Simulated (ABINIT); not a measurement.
# Calculated records

## LiSnH3 (Pm-3m): zone-centre phonons

The structure is cubic, space group Pm-3m (No. 221). Conventional cell: a = 4.083 Å, b = 4.083 Å, c = 4.083 Å, α = 90.00°, β = 90.00°, γ = 90.00°. Nearest to Li lie 12 H at 2.89 Å. Nearest to Sn lie 6 H at 2.04 Å. H has 2 Sn at 2.04 Å nearest. Farther neighbours are not listed.

```xyz
5
Lattice="4.0831 0.0000 0.0000 0.0000 4.0831 0.0000 0.0000 0.0000 4.0831" Properties=species:S:1:pos:R:3 pbc="T T T"
Li    0.0000    0.0000    0.0000
Sn    2.0416    2.0416    2.0416
H     2.0416    2.0416    0.0000
H     2.0416    0.0000    2.0416
H     0.0000    2.0416    2.0416
```

| Property | Result |
| --- | --- |
| method | DFT LDA, scalar-relativistic, plane waves, PseudoDojo norm-conserving pseudopotentials |
| program | ABINIT 10.8.3 |
| settings of one run | cutoff 33 Ha, 6×6×6 k-mesh, nonlocal form Legendre, Gaussian occupations, smearing width 0.001 Ha, q point (0, 0, 0), tolvrs 1.00e-10 |
| notes | The structure was built from a prototype and need not be the compound’s stable phase. These are harmonic frequencies at zero temperature: anharmonic shifts and linewidths and thermal expansion are left out. The gap is closed at this level, which can be the usual underestimate of semilocal functionals and leaves polar modes without their LO-TO splitting; the narrow smearing kept for a small-gap crystal asks for a denser k mesh than was used. |
| space group after relaxation | Pm-3m |
| volume per atom | 13.6 Å³ |
| highest optical zone-centre mode (no LO-TO term) | 396.0 cm⁻¹ |
| lowest optical zone-centre mode | -456.5 cm⁻¹ |
| imaginary optical modes at the zone centre (no q mesh in this session) | yes |

At the LDA level the optical modes of LiSnH3 (Pm-3m) at the zone centre run from 456i to 396 cm⁻¹, so the structure is a saddle point, with 6 modes beyond 10i cm⁻¹ there. The base run prints -0.38 GPa, mostly the error of a finite basis; the relaxation, with a smoothed and higher cutoff, had brought the cell to rest.

Measured cost of this study's runs, whether or not they are used above (ABINIT, LDA, LiSnH3, 5 atoms), on shared hosts:

| run | k-mesh | cutoff | hardware | runs | wall time |
| --- | --- | --- | --- | --- | --- |
| single point | 4×4×4 | 33 Ha | 4 MPI ranks of Arm Neoverse V1 | 1 | 12 s |
| relax cell and atoms | 4×4×4 | 33 Ha | 4 MPI ranks of Arm Neoverse V1 | 2 | 12 s to 2.1 min each |
| relax cell and atoms | 6×6×6 | 41 Ha | 4 MPI ranks of Arm Neoverse V1 | 1 | 1.8 min |
| single point | 6×6×6 | 33 Ha | 4 MPI ranks of Arm Neoverse V1 | 1 | 15 s |
| zone-centre linear response | 6×6×6 | 33 Ha | 4 MPI ranks of Arm Neoverse V1 | 1 | 99 s |
| zone-centre analysis | 6×6×6 | 33 Ha | 1 thread of Arm Neoverse V1 | 2 | 0.5 to 0.51 s each |

Each time is that of one step. Some steps read the files of earlier runs, which need not all be listed here.

[Host names and launcher messages were left out of these logs when they were recorded.]

[Logs are printed without paths, hosts, clocks, repeated set-up lines and the standing remarks that a program may print on its own settings, such as how far it seeks lower states.]

[Hosts, paths, dates, database ids (printed as entryN), source tags and the programs' standing remarks are cut or masked in the printed files.]
